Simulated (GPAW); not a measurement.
Entries from a set of simulations; values are calculated unless marked as measured.

```xyz
14
Lattice="9.000 0.000 0.000 0.000 9.000 0.000 0.000 0.000 33.800" Properties=species:S:1:pos:R:3 subject="A Zn chain with a Cl atom on top of one atom: converging a transmission" method="GPAW LCAO, PAW setups; Landauer transmission from Green's functions with principal layers (ASE), zero bias (and 1 further level or step)" program="GPAW 26.7.0" settings_of_one_run="DZP basis, PBE, grid spacing 0.2 Å, smearing width 0.1 eV, energies (-2, 2, 0.05) eV, broadening 0.0001 eV, 1×1×3 SCF mesh, 11 k-points along the leads, period 10.4 Å, temperature 77 K, bias (0.1, 0.2, 0.5, 1, 1.5, 2) V" cost="18 runs, 16 min in all on 2 threads of Intel Xeon 6975P-C (Granite Rapids), shared host (the runs of this entry)" notes="The geometry was built from estimated bond lengths and not relaxed, so the numbers describe this model structure. The run had no spin polarisation, so a magnetic state, which chains and small molecules with open shells often have, wasn’t tested. The currents use the zero-bias T(E) throughout, which holds only while the bias is small against the distance to the nearest feature." conductance_at_the_base_settings="0.760 G₀" range_over_the_lead_periods_between_scatterer_and_principal_layer_0_to_6="0.575 to 0.800 G₀" range_over_the_width_of_the_vacuum_box_5_to_13_a="3.0e-6 to 0.804 G₀" range_over_the_k_points_along_the_lead_2_to_30="0.718 to 0.760 G₀" range_over_the_energy_step_0p0125_to_0p2_ev="0.674 to 0.765 G₀"
Zn    4.500    4.500    1.300
Zn    4.500    4.500    3.900
Zn    4.500    4.500    6.500
Zn    4.500    4.500    9.100
Zn    4.500    4.500   11.700
Zn    4.500    4.500   14.300
Zn    4.500    4.500   16.900
Cl    6.534    4.500   16.900
Zn    4.500    4.500   19.500
Zn    4.500    4.500   22.100
Zn    4.500    4.500   24.700
Zn    4.500    4.500   27.300
Zn    4.500    4.500   29.900
Zn    4.500    4.500   32.500
```

[Logs are printed without paths, hosts, clocks, repeated set-up lines and the standing remarks that a program may print on its own settings, such as how far it seeks lower states.]

[Hosts, paths, dates, database ids (printed as entryN), source tags and the programs' standing remarks are cut or masked in the printed files.]
